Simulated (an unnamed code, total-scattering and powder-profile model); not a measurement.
**AlGa₂: G(r) from the structure**

Space group I4/mmm (no. 139), a = 3.5716 Å, c = 8.1422 Å.

```
site  atom    x    y       z
  4e    Ga  1/2  1/2  0.1664
  2a    Al    0    0       0
```

The structure is made up (other elements in a known structure type) and was relaxed with DFT (r2SCAN) in that symmetry; it need not be stable.

Simulated PDF in the usual small-box form: Gaussian pair peaks weighted by bi bj/⟨b⟩² (atomic numbers for X-rays), the baseline −4πρ₀r, resolution damping and a Fourier cut at Qmax. Settings: X-ray weights (bi = Z), Uiso Ga 0.013, Al 0.0133 Å², Qmax 30 Å⁻¹, Qdamp 0.04 Å⁻¹, Qbroad 0.017 Å⁻¹, δ₂ 1 Å², r up to 10.0 Å.

Q: Where are the maxima of G(r), and which pairs make the first ones?

| maximum (Å) | G (Å⁻²) | heaviest pairs near it |
| --- | --- | --- |
| 2.84 | 6.0 | Ga–Ga 2.710 to 2.869 Å, 5 per Ga on average; Ga–Al 2.716 to 2.866 Å, 5 per Ga on average |
| 3.57 | 0.6 | Ga–Ga 3.572 Å, 4 per Ga on average |

Weights bi bj/⟨b⟩² an atom pair: Ga–Ga 1.54, Ga–Al 0.64, Al–Al 0.27.

Maxima of clear prominence from the shortest distance on, r in Å (G in Å⁻²): 2.84 (6.0), 3.57 (0.6), 4.75 (2.5), 5.78 (5.3), 7.03 (3.1), 8.86 (2.8).

Cost of the run (unnamed code, cell relaxation, r2SCAN, AlGa2, 3 atoms, k-mesh 12×12×12, cutoff 500 eV): 32 s of wall time on 4 threads of AMD EPYC 9R14 (Zen 4), shared host.

[Logs are printed without paths, hosts, clocks, repeated set-up lines and the standing remarks that a program may print on its own settings, such as how far it seeks lower states.]

[A formula made up here can match a known compound.]
